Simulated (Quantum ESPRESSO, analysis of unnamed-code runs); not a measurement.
**Vibrations at V_B-H1 in BN (F-43m) from displaced atoms (Quantum ESPRESSO)**

Aim: the highest vibrational modes at V_B-H1 in BN (F-43m), charge −2, from forces under small displacements. Model: a cell of 64 host atoms with 1 B taken out and 1 H put in.

Method: Quantum ESPRESSO plane-wave DFT, PBE, PseudoDojo 0.4.1 SR PBE standard potentials; relaxation and finite-displacement force constants of a defect supercell, in Quantum ESPRESSO 7.5.

### 1. The structure

The cell holds 64 atoms: 31 B, 32 N and 1 H. Cell: a = 7.247 Å, b = 7.247 Å, c = 7.247 Å, α = 90.0°, β = 90.0°, γ = 90.0°. It derives from BN. Nearest the centre at fractional (0.500, 0.500, 0.500): H64 at 0.66 Å, N53 at 1.48 Å, N31 at 1.61 Å, N46 at 1.62 Å, N8 at 1.65 Å, B59 at 2.43 Å, B50 at 2.51 Å, B42 at 2.53 Å. The cell carries charge −2.

The host's cell was relaxed beforehand at this level; the supercell's shortest repeat is 7.2 Å, and it is sampled at the zone centre.

### 2. Relaxation

Harmonic modes want a structure without forces; the start is slightly displaced and has no symmetry.

The input, pw.in:

```
&CONTROL
  calculation = 'relax'
  prefix = 'pwscf'
  outdir = './tmp'
  pseudo_dir = './pseudo'
  tprnfor = .true.
  disk_io = 'low'
  nstep = 90
  forc_conv_thr = 0.00047
  etot_conv_thr = 0.0001
/
&SYSTEM
  ibrav = 0
  nat = 64
  ntyp = 3
  ecutwfc = 84
  nbnd = 136
  occupations = 'smearing'
  smearing = 'fd'
  degauss = 0.00073499
  tot_charge = -2
  nosym = .true.
/
&ELECTRONS
  conv_thr = 6d-08
  electron_maxstep = 100
  mixing_beta = 0.5
/
&IONS
  ion_dynamics = 'bfgs'
/
ATOMIC_SPECIES
B     10.8100 B.upf
N     14.0070 N.upf
H      1.0080 H.upf
CELL_PARAMETERS angstrom
   7.2467188613    0.0000000000    0.0000000000
   0.0000000000    0.0000000000   -7.2467188613
   0.0000000000    7.2467188613    0.0000000000
ATOMIC_POSITIONS crystal
B      0.0000025463    0.0005674386    0.0006183741
B     -0.0018434381    0.2520526115    0.2490588759
B      0.2501244914    0.0010188194    0.2527741146
B      0.2487156776    0.2492612788    0.0010139252
N      0.1252181972    0.1250605484    0.3730740221
N      0.1264392097    0.3759472199    0.1222176072
N      0.3710646547    0.1288122116    0.1223307829
N      0.3725669216    0.3721925464    0.3618825481
B      0.0003244594    0.0052094467    0.4996130712
B     -0.0011150417    0.2497654615    0.7498996078
B      0.2468327685    0.0020254389    0.7490110974
B      0.2416289297    0.2583575894    0.5109797825
N      0.1249326832    0.1262079959    0.8768306006
N      0.1247687879    0.3748679780    0.6252286500
N      0.3724642541    0.1221873683    0.6251576028
N      0.3717975617    0.3747529488    0.8767788382
B     -0.0013277810    0.4984221969    0.0041406668
B     -0.0024824109    0.7488063089    0.2501542413
B      0.2480461972    0.5006884218    0.2570677876
B      0.2513811373    0.7513985548    0.0029776012
N      0.1254204771    0.6247365668    0.3740409986
N      0.1225426233    0.8754061065    0.1238009023
N      0.3768603534    0.6277395732    0.1273704977
N      0.3733551679    0.8791241143    0.3763390269
B     -0.0009587164    0.4973981018    0.4997986256
B      0.0014269987    0.7507629161    0.7493227002
B      0.2474105998    0.5044298491    0.7657677850
B      0.2468570563    0.7512499151    0.5036491246
N      0.1245916409    0.6250238483    0.8726939899
N      0.1240818302    0.8736481706    0.6274137706
N      0.3747501254    0.6285174838    0.6319174171
N      0.3771777988    0.8737924555    0.8749888234
B      0.4973279771    0.0034944176    0.0007175938
B      0.4789353397    0.2593138111    0.2468488131
B      0.7503395733    0.0017215857    0.2546464269
B      0.7487084977    0.2489795107    0.0004251661
N      0.6246348567    0.1235459703    0.3745737443
N      0.6260761580    0.3751638976    0.1228603920
N      0.8750730403    0.1244621584    0.1228173199
N      0.8732241139    0.3746010348    0.3770120831
B      0.5001848557    0.0002455107    0.4987766291
B      0.4793243018    0.2462447853    0.7382904854
B      0.7455940742    0.0036142491    0.7517523969
B      0.7578318738    0.2419378228    0.4912495188
N      0.6252710562    0.1224143841    0.8718189018
N      0.6399209647    0.3778348996    0.6243189514
N      0.8746690910    0.1227260327    0.6229815300
N      0.8738762667    0.3766420460    0.8748940408
B      0.4987040899    0.4973979893   -0.0026447662
B      0.4984052689    0.7498620969    0.2599968169
B      0.7428132627    0.5057981177    0.2466189672
B      0.7500164746    0.7506208086   -0.0007767657
N      0.6107324255    0.6078813124    0.3666495388
N      0.6236106128    0.8743017675    0.1228181289
N      0.8779129160    0.6254316199    0.1219903118
N      0.8736917130    0.8734787735    0.3713548617
B      0.4997573669    0.7577860562    0.7507393882
B      0.7547067939    0.5014789784    0.7444185359
B      0.7385300422    0.7361778977    0.4874139305
N      0.6239503428    0.6250699429    0.8756037498
N      0.6240868725    0.8736957906    0.6239485704
N      0.8743751636    0.6249540035    0.6246865264
N      0.8774352573    0.8742080548    0.8764085912
H      0.4516273114    0.4476328291    0.4431572989
K_POINTS gamma
```

Launch:

```
$ OMP_NUM_THREADS=1 mpirun -n 4 pw.x -in pw.in > pw.out
```

What it wrote:

```text
[shortened: banners, details of potentials and solvers, and blank lines are left out]
     gamma-point specific algorithms are used
     bravais-lattice index     =            0
     lattice parameter (alat)  =      13.6943  a.u.
     unit-cell volume          =    2568.1527 (a.u.)^3
     number of atoms/cell      =           64
     number of atomic types    =            3
     number of electrons       =       256.00
     number of Kohn-Sham states=          136
     kinetic-energy cutoff     =      84.0000  Ry
     charge density cutoff     =     336.0000  Ry
     scf convergence threshold =      6.0E-08
     mixing beta               =       0.5000
     number of iterations used =            8  plain     mixing
     energy convergence thresh.=      1.0E-04
     force convergence thresh. =      4.7E-04
     Exchange-correlation= PBE
                           (   1   4   3   4   0   0   0)
     nstep                     =           90
     crystal axes: (cart. coord. in units of alat)
               a(1) = (   1.000000   0.000000   0.000000 )
               a(2) = (   0.000000   0.000000  -1.000000 )
               a(3) = (   0.000000   1.000000   0.000000 )
     PseudoPot. # 1 for B  read from file:
     B.upf
     Pseudo is Norm-conserving + core correction, Zval =  3.0
     PseudoPot. # 2 for N  read from file:
     N.upf
     Pseudo is Norm-conserving + core correction, Zval =  5.0
     PseudoPot. # 3 for H  read from file:
     H.upf
     Pseudo is Norm-conserving, Zval =  1.0
     atomic species   valence    mass     pseudopotential
     B                 3.00    10.81000     B ( 1.00)
     N                 5.00    14.00700     N ( 1.00)
     H                 1.00     1.00800     H ( 1.00)
     No symmetry found
     site n.     atom                  positions (alat units)
         1        B      tau(   1) = (   0.0000025   0.0006184  -0.0005674  )
         2        B      tau(   2) = (  -0.0018434   0.2490589  -0.2520526  )
         3        B      tau(   3) = (   0.2501245   0.2527741  -0.0010188  )
         4        B      tau(   4) = (   0.2487157   0.0010139  -0.2492613  )
[...]
number of k points=     1  Fermi-Dirac smearing, width (Ry)=  0.0007
                       cart. coord. in units 2pi/alat
        k(    1) = (   0.0000000   0.0000000   0.0000000), wk =   2.0000000
     Dense  grid:   133590 G-vectors     FFT dimensions: (  80,  80,  80)
     starting charge     253.9920, renormalised to     256.0000
     Self-consistent Calculation
     iteration #  1     ecut=    84.00 Ry     beta= 0.50
     total energy              =    -848.90127560 Ry
     estimated scf accuracy    <       6.94967994 Ry
     iteration #  2     ecut=    84.00 Ry     beta= 0.50
     total energy              =    -850.26980150 Ry
     estimated scf accuracy    <       0.71880755 Ry
     iteration #  3     ecut=    84.00 Ry     beta= 0.50
     total energy              =    -850.34938445 Ry
     estimated scf accuracy    <       0.19635735 Ry
[...]
[... 75 further cycles ...]
[...]
estimated scf accuracy    <       0.00000027 Ry
     iteration #  3     ecut=    84.00 Ry     beta= 0.50
     total energy              =    -850.72032831 Ry
     estimated scf accuracy    <       0.00000004 Ry
     iteration #  4     ecut=    84.00 Ry     beta= 0.50
     total energy              =    -850.72032832 Ry
     estimated scf accuracy    <          3.9E-09 Ry
     iteration #  5     ecut=    84.00 Ry     beta= 0.50
     End of self-consistent calculation
          k = 0.0000 0.0000 0.0000 ( 16686 PWs)   bands (ev):
    -9.3547  -7.5270  -7.4621  -7.4617  -7.3551  -7.3549  -7.1551  -5.9412
    -5.7964  -5.7959  -5.7469  -5.7467  -5.7005  -5.6934  -5.6789  -5.6787
    -5.6042  -5.6040  -5.4217  -5.2056  -4.8903  -4.8899  -4.4868  -3.8420
    -3.8414  -3.7600  -3.4804  -3.4653  -3.4650  -3.3312  -2.9027  -2.9016
[...]
the Fermi energy is    14.5539 ev
!    total energy              =    -850.72032832 Ry
     estimated scf accuracy    <          4.5E-10 Ry
     smearing contrib. (-TS)   =       0.00000000 Ry
     internal energy E=F+TS    =    -850.72032832 Ry
     The total energy is F=E-TS. E is the sum of the following terms:
     one-electron contribution =     137.90259019 Ry
     hartree contribution      =     119.23931429 Ry
     xc contribution           =    -279.90406349 Ry
     ewald contribution        =    -827.95816931 Ry
     convergence has been achieved in   5 iterations
     Forces acting on atoms (cartesian axes, Ry/au):
     atom    1 type  1   force =    -0.00002320   -0.00021735   -0.00012611
     atom    2 type  1   force =     0.00001780   -0.00003543    0.00017689
     atom    3 type  1   force =    -0.00003764   -0.00004300   -0.00007356
     atom    4 type  1   force =    -0.00004129    0.00009979   -0.00002717
[...]
Total force =     0.001630     Total SCF correction =     0.000036
     Energy error            =      6.3E-06 Ry
     Gradient error          =      6.3E-04 Ry/Bohr
     number of scf cycles    =  13
     number of bfgs steps    =  12
     energy             old  =    -850.7203220014 Ry
     energy             new  =    -850.7203283211 Ry
     CASE: energy            _new < energy            _old
     new trust radius        =       0.0041275073 bohr
     new conv_thr            =       0.0000000006 Ry
ATOMIC_POSITIONS (crystal)
B               -0.0014049949        0.0002053706       -0.0002942336
B               -0.0023584447        0.2511679092        0.2506188173
B                0.2495184248       -0.0007472844        0.2506146306
B                0.2495011200        0.2511196940       -0.0012719969
[...]
Self-consistent Calculation
     iteration #  1     ecut=    84.00 Ry     beta= 0.50
     total energy              =    -850.72033169 Ry
     estimated scf accuracy    <       0.00000117 Ry
     iteration #  2     ecut=    84.00 Ry     beta= 0.50
     total energy              =    -850.72033186 Ry
     estimated scf accuracy    <       0.00000015 Ry
     iteration #  3     ecut=    84.00 Ry     beta= 0.50
     total energy              =    -850.72033188 Ry
     estimated scf accuracy    <       0.00000002 Ry
     iteration #  4     ecut=    84.00 Ry     beta= 0.50
     total energy              =    -850.72033188 Ry
     estimated scf accuracy    <          2.6E-09 Ry
     iteration #  5     ecut=    84.00 Ry     beta= 0.50
     End of self-consistent calculation
          k = 0.0000 0.0000 0.0000 ( 16686 PWs)   bands (ev):
    -9.3548  -7.5274  -7.4623  -7.4621  -7.3550  -7.3549  -7.1547  -5.9417
    -5.7965  -5.7963  -5.7471  -5.7470  -5.7006  -5.6936  -5.6788  -5.6786
    -5.6041  -5.6038  -5.4217  -5.2056  -4.8903  -4.8898  -4.4867  -3.8420
    -3.8415  -3.7602  -3.4806  -3.4653  -3.4651  -3.3313  -2.9024  -2.9016
[...]
the Fermi energy is    14.5539 ev
!    total energy              =    -850.72033189 Ry
     estimated scf accuracy    <          2.8E-10 Ry
     smearing contrib. (-TS)   =       0.00000000 Ry
     internal energy E=F+TS    =    -850.72033189 Ry
     The total energy is F=E-TS. E is the sum of the following terms:
     one-electron contribution =     137.89550947 Ry
     hartree contribution      =     119.24257675 Ry
     xc contribution           =    -279.90425043 Ry
     ewald contribution        =    -827.95416768 Ry
     convergence has been achieved in   5 iterations
     Forces acting on atoms (cartesian axes, Ry/au):
     atom    1 type  1   force =    -0.00004537   -0.00006999   -0.00006426
     atom    2 type  1   force =     0.00003396   -0.00000882    0.00013443
     atom    3 type  1   force =    -0.00003771   -0.00006318   -0.00008299
     atom    4 type  1   force =    -0.00009618    0.00000858    0.00007385
[...]
Total force =     0.001193     Total SCF correction =     0.000024
     Energy error            =      3.6E-06 Ry
     Gradient error          =      3.8E-04 Ry/Bohr
     bfgs converged in  14 scf cycles and  13 bfgs steps
     (criteria: energy <  1.0E-04 Ry, force <  4.7E-04 Ry/Bohr)
     End of BFGS Geometry Optimization
     Final energy             =    -850.7203318852 Ry
Begin final coordinates
ATOMIC_POSITIONS (crystal)
B               -0.0014049949        0.0002053706       -0.0002942336
B               -0.0023584447        0.2511679092        0.2506188173
B                0.2495184248       -0.0007472844        0.2506146306
B                0.2495011200        0.2511196940       -0.0012719969
[...]
End final coordinates
   JOB DONE.
```

Elapsed: 2.3 min, on 4 MPI ranks of Arm Neoverse V2, shared host; peak memory 0.58 GiB; 9.2 min of CPU time.

Step by step:

```
step  energy less that of the first step (eV)
   0                                   0.0000
   1                                  -3.9623
   2                                  -4.5461
   3                                  -4.6872
   4                                  -4.7309
   5                                  -4.7442
   6                                  -4.7494
   7                                  -4.7513
   8                                  -4.7520
   9                                  -4.7523
  10                                  -4.7525
  11                                  -4.7526
  12                                  -4.7527
  13                                  -4.7527
```

The atoms that moved most (Å):

| atom | dx | dy | dz | length |
| --- | --- | --- | --- | --- |
| N53 | 0.165 | -0.027 | -0.197 | 0.259 |
| B42 | 0.175 | 0.062 | -0.049 | 0.192 |
| B34 | 0.141 | 0.014 | 0.073 | 0.159 |
| B44 | -0.088 | 0.097 | -0.081 | 0.154 |
| B27 | 0.029 | -0.138 | -0.005 | 0.141 |
| N46 | -0.047 | 0.075 | 0.104 | 0.136 |
| B12 | 0.044 | -0.083 | 0.065 | 0.115 |
| N31 | -0.093 | 0.019 | -0.048 | 0.107 |

From the first step to the last the energy fell by 4.753 eV, and the largest move was 0.26 Å (N53).

### 3. Displaced atoms

Forces at +u and −u give one row of force constants by a central difference; the threshold is tighter, since small differences of forces are read.

5 atoms, the light atom and those nearest to it (N8, N31, N46, N53 and H64) are moved by ±0.015 Å along x, y and z, one at a time: 30 runs. The first:

The input, pw.in:

```
&CONTROL
  calculation = 'scf'
  prefix = 'pwscf'
  outdir = './tmp'
  pseudo_dir = './pseudo'
  tprnfor = .true.
  disk_io = 'low'
/
&SYSTEM
  ibrav = 0
  nat = 64
  ntyp = 3
  ecutwfc = 84
  nbnd = 136
  occupations = 'smearing'
  smearing = 'fd'
  degauss = 0.00073499
  tot_charge = -2
  nosym = .true.
/
&ELECTRONS
  conv_thr = 1d-09
  electron_maxstep = 100
  mixing_beta = 0.5
  startingpot = 'file'
  startingwfc = 'file'
/
ATOMIC_SPECIES
B     10.8100 B.upf
N     14.0070 N.upf
H      1.0080 H.upf
CELL_PARAMETERS angstrom
   7.2467188613    0.0000000000    0.0000000000
   0.0000000000    0.0000000000   -7.2467188613
   0.0000000000    7.2467188613    0.0000000000
ATOMIC_POSITIONS crystal
B     -0.0014049949    0.0002053706   -0.0002942336
B     -0.0023584447    0.2511679092    0.2506188173
[... 5 atom lines left out ...]
N      0.3686716768    0.3681987291    0.3676601838
[... 22 atom lines left out ...]
N      0.3618626992    0.6350774278    0.6345492386
[... 14 atom lines left out ...]
N      0.6334615816    0.3634694420    0.6346160773
[... 6 atom lines left out ...]
N      0.6335012956    0.6351060025    0.3629856214
[... 4 atom lines left out ...]
B      0.7442804691    0.4953690471    0.7454252719
[... 5 atom lines left out ...]
H      0.4505048618    0.4519138950    0.4511531152
K_POINTS gamma
```

What it wrote:

```text
[shortened: banners, details of potentials and solvers, and blank lines are left out]
[banner, memory and clock lines left out]
     gamma-point specific algorithms are used
     bravais-lattice index     =            0
     lattice parameter (alat)  =      13.6943  a.u.
     unit-cell volume          =    2568.1527 (a.u.)^3
     number of atoms/cell      =           64
     number of atomic types    =            3
     number of electrons       =       256.00
     number of Kohn-Sham states=          136
     kinetic-energy cutoff     =      84.0000  Ry
     charge density cutoff     =     336.0000  Ry
     scf convergence threshold =      1.0E-09
     mixing beta               =       0.5000
     number of iterations used =            8  plain     mixing
     Exchange-correlation= PBE
                           (   1   4   3   4   0   0   0)
     crystal axes: (cart. coord. in units of alat)
               a(1) = (   1.000000   0.000000   0.000000 )
[...]
The initial density is read from file :
     ./tmp/pwscf.save/charge-density
     Self-consistent Calculation
     iteration #  1     ecut=    84.00 Ry     beta= 0.50
     total energy              =    -850.71707978 Ry
     estimated scf accuracy    <       0.01462082 Ry
     iteration #  2     ecut=    84.00 Ry     beta= 0.50
[...]
total energy              =    -850.71997139 Ry
     estimated scf accuracy    <          1.3E-09 Ry
     iteration # 10     ecut=    84.00 Ry     beta= 0.50
[...]
k = 0.0000 0.0000 0.0000 ( 16686 PWs)   bands (ev):
    -9.3549  -7.5255  -7.4629  -7.4624  -7.3556  -7.3541  -7.1565  -5.9411
[...]
the Fermi energy is    14.5543 ev
!    total energy              =    -850.71997139 Ry
     estimated scf accuracy    <          3.6E-11 Ry
[...]
convergence has been achieved in  10 iterations
     Forces acting on atoms (cartesian axes, Ry/au):
     atom    1 type  1   force =    -0.00012301   -0.00006087   -0.00007375
[...]
Total force =     0.028922     Total SCF correction =     0.000010
```

Wall time 13 s (4 MPI ranks); peak memory 0.61 GiB; 51 s of CPU time.

Force on H64 when it is itself moved (eV/Å):

```csv
move,Fx,Fy,Fz
−x,0.1859,0.1275,-0.1210
+x,-0.1994,-0.1107,0.1174
−y,0.1144,0.1980,-0.1208
+y,-0.1237,-0.1855,0.1173
−z,-0.1238,-0.1107,0.1925
+z,0.1146,0.1274,-0.1919
```

The 30 runs took 6.3 min together.

### 4. The modes

The force constants among the moved atoms are symmetrised, corrected on the diagonal by the sum over all atoms, weighted by the masses and diagonalised.

Frequencies (cm⁻¹): 640, 640, 686, 739, 785, 785, 908, 908, 908, 935, 940, 940, 1207, 1209, 2872.

The highest, neighbours within 1.3 cm⁻¹ together:

```csv
mode (cm⁻¹),modes,mostly on,share
2872,1,H64,0.93
1209,1,H64,0.83
1207,1,H64,0.83
940,2,3 N atoms,1.00
935,1,3 N atoms,0.99
908,3,3 N atoms,0.99
785,2,N8,0.84
739,1,4 N atoms,0.95
```

With one mass changed (modes that lie mostly on that atom and can be followed):

```
atom  new mass (u)  mode (cm⁻¹)  with the new mass (cm⁻¹)  old over new
 H64         2.014         2872                      2102         1.367
 H64         2.014         1209                       975         1.239
 H64         2.014         1207                       975         1.238
```

### 5. Results

| Quantity | Value |
| --- | --- |
| atoms displaced | 5 |
| highest modes | 2872, 1209, 1207, 940 (2 modes) cm⁻¹ |
| highest mode lies on | H64, share 0.93 |

In words: The highest mode lies at 2872 cm⁻¹, with a share of 0.93 on H64. In the relaxed cell the nearest neighbours of H64 are N8 at 1.05 Å, N53 at 1.98 Å and N46 at 1.98 Å. A mass of 2.01 u on H64 moves the 2872 cm⁻¹ mode to 2102 cm⁻¹, a ratio of 1.367 against 1.414 for the atom alone on a fixed wall. The host's spectrum isn't part of this session; modes inside it are discrete here only because the other atoms are held. The runs told in this session's steps took 8.6 min of wall time together, on 4 MPI ranks. Limits: harmonic modes at zero temperature, one cell at the zone centre, and PBE's own bond lengths, which move frequencies by a few per cent; hydrogen in a bridge or a short hydrogen bond is strongly anharmonic, and modes on the outer displaced atoms depend on the cut.

[Logs are printed without paths, hosts, clocks, repeated set-up lines and the standing remarks that a program may print on its own settings, such as how far it seeks lower states.]

[Hosts, paths, dates, database ids (printed as entryN), source tags and the programs' standing remarks are cut or masked in the printed files.]
